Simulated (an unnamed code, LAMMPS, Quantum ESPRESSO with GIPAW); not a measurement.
# 29Si and 17O NMR of a model of silicate glass, part 2 of 3

LAMMPS, the unnamed code and Quantum ESPRESSO with GIPAW; PBE.

So far: A classical quench; DFT relaxation.

## (3) Field gradients

Nuclei with spin above ½ feel the field gradient, which sets the width and offset of their lines. It is a ground-state property, so one SCF run gives it.

This step: DFT, PBE, plane waves, PAW, scalar-relativistic, field gradients; PAW set soft_1, on the relaxed atoms.

The input, input.yaml:

```yaml
crystal:
  lattice:
    - [7.04558806, -0.2074612, 0.21323004]
    - [-0.2074612, 7.57795085, -0.33077734]
    - [0.21323004, -0.33077734, 7.9538286]
  atoms:
    - { symbol: Si, position: [0.93231421, 0.81375054, 0.16211554] }
    - { symbol: Si, position: [0.80311439, 0.51399819, 0.89956203] }
[... 19 atom lines left out ...]
    - { symbol: O, position: [0.73342823, 0.03489793, 0.65975429] }
    - { symbol: O, position: [0.08189612, 0.48416169, 0.41729124] }
    - { symbol: O, position: [0.58791974, 0.56442253, 0.90971505] }
    - { symbol: O, position: [0.06419369, 0.14415345, 0.49464452] }
    - { symbol: O, position: [0.81313884, 0.31269346, 0.97145532] }
    - { symbol: O, position: [0.95088318, 0.64799838, 0.00550429] }
  symmetry: { detect: false }
kpoints:
  mp_grid: { grid: [2, 2, 2] }
scf:
  occupations: { method: fixed }
hamiltonian:
  xc: pbe
  pseudopotentials: { kind: paw, frozen_core: stored, paw: { folder: soft_1 } }
output:
  forces: true
  stress: true
  efg: { quadrupole_moments_barn: { K: 0.0603, O: -0.02558 } }
  write_density: true
  write_potential: true
  elf: true
  volumetric_format: npy
```

Started as:

```sh
> dft run input.yaml --threads 8 --pin off --max-ram 14336MiB --backend cpu --events-out ev --progress --plain --runs-dir out
```

Log:

```text
[... set-up, SCF cycles and energies left out ...]
--- PAW observables at the nuclei: V_zz in 10²¹ V/m², potentials from the cell's mean, atoms counted from 1 ---
  atom   1  Si V_zz =    -6.363827   η = 0.2747   by run symmetry: not_imposed
            electrostatic potential = -1356.427260 V   contact ρ = none
  atom   2  Si V_zz =    -3.855222   η = 0.3982   by run symmetry: not_imposed
            electrostatic potential = -1355.759209 V   contact ρ = none
  atom   3  Si V_zz =    -3.882297   η = 0.3107   by run symmetry: not_imposed
            electrostatic potential = -1354.910198 V   contact ρ = none
  atom   4  Si V_zz =    -4.216737   η = 0.4360   by run symmetry: not_imposed
            electrostatic potential = -1354.888474 V   contact ρ = none
  atom   5  Si V_zz =    +2.726422   η = 0.6866   by run symmetry: not_imposed
            electrostatic potential = -1354.433795 V   contact ρ = none
  atom   6  Si V_zz =    -4.087298   η = 0.3699   by run symmetry: not_imposed
            electrostatic potential = -1355.346510 V   contact ρ = none
  atom   7  K  V_zz =    -5.464983   η = 0.7902   by run symmetry: not_imposed   C_q = -7.9682 MHz
            electrostatic potential = -2064.592386 V   contact ρ = none
  atom   8  K  V_zz =    -4.826295   η = 0.3799   by run symmetry: not_imposed   C_q = -7.0370 MHz
            electrostatic potential = -2064.988152 V   contact ρ = none
  atom   9  K  V_zz =    -3.843447   η = 0.2549   by run symmetry: not_imposed   C_q = -5.6039 MHz
            electrostatic potential = -2064.639615 V   contact ρ = none
  atom  10  K  V_zz =    -3.592853   η = 0.6747   by run symmetry: not_imposed   C_q = -5.2386 MHz
            electrostatic potential = -2064.876180 V   contact ρ = none
  atom  11  K  V_zz =    +3.424175   η = 0.4358   by run symmetry: not_imposed   C_q = +4.9926 MHz
            electrostatic potential = -2064.390117 V   contact ρ = none
  atom  12  K  V_zz =    -2.015432   η = 0.7899   by run symmetry: not_imposed   C_q = -2.9386 MHz
            electrostatic potential = -2064.092202 V   contact ρ = none
  atom  13  O  V_zz =    +8.602175   η = 0.3442   by run symmetry: not_imposed   C_q = -5.3206 MHz
            electrostatic potential = -619.457673 V   contact ρ = none
  atom  14  O  V_zz =    +5.692319   η = 0.0847   by run symmetry: not_imposed   C_q = -3.5208 MHz
            electrostatic potential = -621.591171 V   contact ρ = none
  atom  15  O  V_zz =    +4.932096   η = 0.1969   by run symmetry: not_imposed   C_q = -3.0506 MHz
            electrostatic potential = -620.809642 V   contact ρ = none
  atom  16  O  V_zz =    +5.892012   η = 0.4088   by run symmetry: not_imposed   C_q = -3.6443 MHz
            electrostatic potential = -621.573145 V   contact ρ = none
  atom  17  O  V_zz =    +9.243169   η = 0.6010   by run symmetry: not_imposed   C_q = -5.7171 MHz
            electrostatic potential = -618.895543 V   contact ρ = none
  atom  18  O  V_zz =    +7.646012   η = 0.6098   by run symmetry: not_imposed   C_q = -4.7292 MHz
            electrostatic potential = -619.502608 V   contact ρ = none
  atom  19  O  V_zz =   +11.525015   η = 0.0828   by run symmetry: not_imposed   C_q = -7.1285 MHz
            electrostatic potential = -619.410995 V   contact ρ = none
  atom  20  O  V_zz =    +4.002947   η = 0.4497   by run symmetry: not_imposed   C_q = -2.4759 MHz
            electrostatic potential = -621.226233 V   contact ρ = none
  atom  21  O  V_zz =   +11.307702   η = 0.2449   by run symmetry: not_imposed   C_q = -6.9941 MHz
            electrostatic potential = -618.930545 V   contact ρ = none
  atom  22  O  V_zz =    +6.063689   η = 0.2228   by run symmetry: not_imposed   C_q = -3.7505 MHz
            electrostatic potential = -621.037213 V   contact ρ = none
  atom  23  O  V_zz =    +9.784453   η = 0.3207   by run symmetry: not_imposed   C_q = -6.0519 MHz
            electrostatic potential = -619.384613 V   contact ρ = none
  atom  24  O  V_zz =    +4.048461   η = 0.1253   by run symmetry: not_imposed   C_q = -2.5041 MHz
            electrostatic potential = -621.162443 V   contact ρ = none
  atom  25  O  V_zz =   +11.304628   η = 0.1602   by run symmetry: not_imposed   C_q = -6.9922 MHz
            electrostatic potential = -619.225252 V   contact ρ = none
  atom  26  O  V_zz =    +9.654681   η = 0.2924   by run symmetry: not_imposed   C_q = -5.9716 MHz
            electrostatic potential = -619.170125 V   contact ρ = none
  atom  27  O  V_zz =    +8.051765   η = 0.2085   by run symmetry: not_imposed   C_q = -4.9802 MHz
            electrostatic potential = -619.892669 V   contact ρ = none
--- Band table (eV; the first three rows and the last of 8) ---
[...]
```

The job ended after 6.5 s (8 threads of Arm Neoverse V1, shared host; peak memory 1.8 GiB; 48 s of CPU time).

The largest coupling is 8.0 MHz, on K7 (K[5]).

Electrostatic potential energy in the ac plane at fractional y = 0.289, with atoms of Si and K and O within 0.2 Å of it. With pseudopotentials it is smooth inside the atoms' cores, unlike the true potential.

Ten even steps from '_' (-33 eV) to '@' (10 eV), each cell a mean:
```
%%%%@@@@@@@@@@@@@@@@@@@@@@@@##______++##
%%@@@@@@@@@@@@@@@@@@@@@@@@@@@@--..::##%%
@@@@@@@@@@@@@@%%%%%%@@@@@@@@@@%%##%%@@@@
@@@@@@@@@@@@%%%%####%%%%@@@@@@@@@@@@@@@@
@@@@@@@@@@@@##++::::==##@@@@@@@@@@@@@@@@
@@@@@@@@@@%%**..______++%%@@@@@@@@@@@@@@
@@@@@@@@@@%%**..______==%%@@@@@@@@@@@@@@
@@@@@@@@@@@@##--____..**%%@@@@@@@@@@@@@@
@@@@@@@@@@@@%%##++==++##%%@@@@@@@@@@@@@@
@@@@@@@@@@@@@@@@%%%%%%%%@@@@@@@@@@@@@@@@
@@%%%%%%%%@@@@@@@@@@@@@@@@@@@@@@@@@@@@@@
%%##++==++%%@@@@@@@@@@@@@@@@@@@@@@@@@@@@
##==......++++----##@@@@@@@@%%%%@@@@@@@@
##::::**::::..____--@@@@@@%%%%%%%%@@@@%%
##--..--..--::____--@@@@%%######%%%%@@%%
%%**::..::**##====##@@@@%%##**##%%%%@@@@
%%++==**##%%@@@@@@@@@@@@%%%%####%%%%@@@@
++____==%%@@@@@@@@@@@@@@@@%%%%%%%%@@@@@@
++____==@@@@@@@@@@@@@@@@@@@@@@@@@@@@@@@@
##====##@@@@@@@@@@@@@@@@@@@@@@@@@@%%%%%%
##%%%%@@@@@@@@@@@@@@@@@@@@@@@@##**######
##%%@@@@@@@@@@@@@@@@@@@@@@@@%%::__..**##
```
Columns run along a (7.1 Å; values clipped at the 3rd and 97th percentile), rows up along c (8.0 Å). Atoms in or near the plane, at fractional coordinates: Si at (0.16, 0.36), K at (0.44, 0.70), O at (0.39, 0.35), O at (0.81, 0.97).

Valence density in the ac plane at fractional y = 0.289, with atoms of Si and K and O within 0.2 Å of it. It is the smooth field of the valence electrons, not physical close to the nuclei.

Ten steps, logarithmic in the rise over the least value, from '_' (0.0 e/Å³) to '@' (6.9 e/Å³), each cell a mean:
```
::....__________________..::++@@@@@@**==
::....____________________::==##%%##++--
......________........____..--==++++--::
....________..--====--..____..::::::....
__________..--++####**--..______....____
__________..==##%%%%##++::______________
__________..==##%%%%%%**::______________
__________..--**%%%%##++::______________
........____::==++**++--..______________
::::::........::::--::..______________..
::----::::..::::::....________________..
::----------======--..________________..
::----::--++**####**--..__......______..
::--::::--++%%@@@@##==::..::::::..____..
::----::--++##@@@@##==::::--====::..__..
--======--==++####**--::::--====--....::
++****++------====--::....------::....--
**%%%%**==::........______..::::....::==
**%%%%##==..________________........::==
++**##++--..______________..::----------
--====--::________________..--++**++==--
::::::..________________..::++%%@@%%**==
```
Columns run along a (7.1 Å), rows up along c (8.0 Å). Atoms in or near the plane, at fractional coordinates: Si at (0.16, 0.36), K at (0.44, 0.70), O at (0.39, 0.35), O at (0.81, 0.97).

## (4) Ground state in pw.x

The magnetic response is built on the occupied wave functions of its own program, converged tightly since errors pass straight into the currents.

A patched development version of Quantum ESPRESSO. The PAW files were made with ld1.x from the pslibrary 1.0.0 recipes, with GIPAW reconstruction switched on.

The input, run_scf.py:

```
from ase import Atoms
from ase.calculators.espresso import Espresso, EspressoProfile

atoms = Atoms(
    ['Si', 'Si', 'Si', 'Si', 'Si', 'Si', 'K', 'K', 'K', 'K', 'K', 'K', 'O', 'O', 'O', 'O', 'O', 'O', 'O', 'O', 'O', 'O', 'O', 'O', 'O', 'O', 'O'],
    cell=[
        [7.04558806, -0.20746120, 0.21323004],
        [-0.20746120, 7.57795085, -0.33077734],
        [0.21323004, -0.33077734, 7.95382860],
    ],
    scaled_positions=[
        [0.93231421, 0.81375054, 0.16211554],
        [0.80311439, 0.51399819, 0.89956203],
        [0.16230683, 0.28087646, 0.36106933],
        [0.95806541, 0.02159259, 0.63952137],
        [0.95303458, 0.15563607, 0.00625844],
        [0.08235291, 0.60477071, 0.60622316],
        [0.48847118, 0.96038768, 0.31630777],
        [0.62414468, 0.70661507, 0.59773134],
        [0.72975769, 0.41223657, 0.29962806],
        [0.28925189, 0.54672643, 0.10183954],
        [0.44497380, 0.28925714, 0.70208182],
        [0.36058437, 0.87800111, 0.89488618],
        [0.89115567, 0.50542325, 0.70062349],
        [0.77288260, 0.75192696, 0.29956911],
        [0.38850958, 0.28644368, 0.35429772],
        [0.15375358, 0.86638297, 0.18867928],
        [0.07137833, 0.09843876, 0.82386352],
        [0.82962185, -0.01372453, 0.07601563],
        [0.03160974, 0.81648532, 0.59866579],
        [0.27828647, 0.59583707, 0.69147086],
        [0.08461747, 0.24516051, 0.16207532],
        [0.73342823, 0.03489793, 0.65975429],
        [0.08189612, 0.48416169, 0.41729124],
        [0.58791974, 0.56442253, 0.90971505],
        [0.06419369, 0.14415345, 0.49464452],
        [0.81313884, 0.31269346, 0.97145532],
        [0.95088318, 0.64799838, 0.00550429],
    ],
    pbc=True,
)
atoms.calc = Espresso(
    profile=EspressoProfile(command='mpirun -np 8 pw.x -nk 2', pseudo_dir='./'),
    pseudopotentials={
        'Si': 'Si.pbe-n-kjpaw_psl.1.0.0-gipaw.UPF',
        'K': 'K.pbe-spn-kjpaw_psl.1.0.0-gipaw.UPF',
        'O': 'O.pbe-n-kjpaw_psl.1.0.0-gipaw.UPF',
    },
    input_data={
        'control': {'calculation': 'scf', 'prefix': 'x', 'outdir': './tmp/'},
        'system': {'ecutwfc': 50, 'ecutrho': 330, 'nbnd': 84, 'nosym': True},
        'electrons': {'conv_thr': 1.0e-09, 'mixing_beta': 0.7, 'electron_maxstep': 100},
    },
    kpts=(2, 2, 2),
    koffset=(1, 1, 1),
)
print('energy', atoms.get_potential_energy(), 'eV')
```

Started as:

```sh
> python run_scf.py
```

Log:

```text
Warning: card &CELL ignored
Warning: card &FCP ignored
Warning: card &RISM ignored

     bravais-lattice index     =            0
     lattice parameter (alat)  =      13.3261  a.u.
     unit-cell volume          =    2856.1335 (a.u.)^3
     number of atoms/cell      =           27
     number of atomic types    =            3
     number of electrons       =       168.00
     number of Kohn-Sham states=           84
     kinetic-energy cutoff     =      50.0000  Ry
     charge density cutoff     =     330.0000  Ry
     scf convergence threshold =      1.0E-09
     mixing beta               =       0.7000
     number of iterations used =            8  plain     mixing
     Exchange-correlation= SLA-PW-PBX-PBC
                           (   1   4   3   4   0   0   0)
[...]
Si                4.00    28.08500     Si( 1.00)
     K                 9.00    39.09830     K ( 1.00)
     O                 6.00    15.99900     O ( 1.00)

     No symmetry found
[...]
number of k points=     4
[...]
Dense  grid:   289161 G-vectors     FFT dimensions: (  80,  90,  90)

     Smooth grid:   136413 G-vectors     FFT dimensions: (  60,  72,  72)

     Check: negative core charge=   -0.000003

     Initial potential from superposition of free atoms

     starting charge     167.8837, renormalised to     168.0000
     Starting wfcs are  132 randomized atomic wfcs

     Self-consistent Calculation

     iteration #  1     ecut=    50.00 Ry     beta= 0.70
     Davidson diagonalization with overlap
     ethr =  1.00E-02,  avg # of iterations =  2.0

     total energy              =   -1580.33821642 Ry
     estimated scf accuracy    <       8.53308349 Ry

     iteration #  2     ecut=    50.00 Ry     beta= 0.70
     Davidson diagonalization with overlap
     ethr =  5.08E-03,  avg # of iterations =  6.0

     total energy              =   -1584.52554011 Ry
     estimated scf accuracy    <       8.92146669 Ry

     iteration #  3     ecut=    50.00 Ry     beta= 0.70
     Davidson diagonalization with overlap
     ethr =  5.08E-03,  avg # of iterations =  2.0

     total energy              =   -1584.12010787 Ry
     estimated scf accuracy    <       2.09528948 Ry

     iteration #  4     ecut=    50.00 Ry     beta= 0.70
     Davidson diagonalization with overlap
     ethr =  1.25E-03,  avg # of iterations =  6.5

     total energy              =   -1585.85200592 Ry
     estimated scf accuracy    <       1.92759776 Ry

     iteration #  5     ecut=    50.00 Ry     beta= 0.70
     Davidson diagonalization with overlap
     ethr =  1.15E-03,  avg # of iterations =  2.0

     total energy              =   -1585.46933730 Ry
     estimated scf accuracy    <       0.69246692 Ry

     iteration #  6     ecut=    50.00 Ry     beta= 0.70
     Davidson diagonalization with overlap
     ethr =  4.12E-04,  avg # of iterations =  7.0

     total energy              =   -1586.02037801 Ry
     estimated scf accuracy    <       1.10631221 Ry

[...]
total energy              =   -1585.99018978 Ry
[...]
iteration # 25     ecut=    50.00 Ry     beta= 0.70
     Davidson diagonalization with overlap
     ethr =  8.22E-12,  avg # of iterations =  6.2

     total energy              =   -1585.99018979 Ry
     estimated scf accuracy    <          1.6E-09 Ry

     iteration # 26     ecut=    50.00 Ry     beta= 0.70
     Davidson diagonalization with overlap
     ethr =  9.52E-13,  avg # of iterations =  6.0

     total energy              =   -1585.99018979 Ry
     estimated scf accuracy    <          1.0E-09 Ry

     iteration # 27     ecut=    50.00 Ry     beta= 0.70
     Davidson diagonalization with overlap
     ethr =  5.99E-13,  avg # of iterations =  5.5

     End of self-consistent calculation
     [one-electron energies left out]

!    total energy              =   -1585.99018979 Ry
     total all-electron energy =    -12966.200941 Ry
     estimated scf accuracy    <          1.7E-10 Ry

     The total energy is the sum of the following terms:
     one-electron contribution =    -369.12962022 Ry
     hartree contribution      =     274.00952478 Ry
     xc contribution           =    -219.25768531 Ry
     ewald contribution        =    -582.05268186 Ry
     one-center paw contrib.   =    -689.55972718 Ry

     convergence has been achieved in  27 iterations
[...]
JOB DONE.
```

[end of part 2 of 3]

[Banner, clock, file and message-heading lines were taken out of the pw.x and gipaw.x logs.]

[Logs are printed without paths, hosts, clocks, repeated set-up lines and the standing remarks that a program may print on its own settings, such as how far it seeks lower states.]

[Hosts, paths, dates, database ids (printed as entryN), source tags and the programs' standing remarks are cut or masked in the printed files.]

[Where a shifted k mesh is named, it is that of the shielding runs; field gradients and relaxations by the unnamed code can have run on the unshifted mesh.]

[This study's Quantum ESPRESSO runs used a patched development version (8.0dev).]
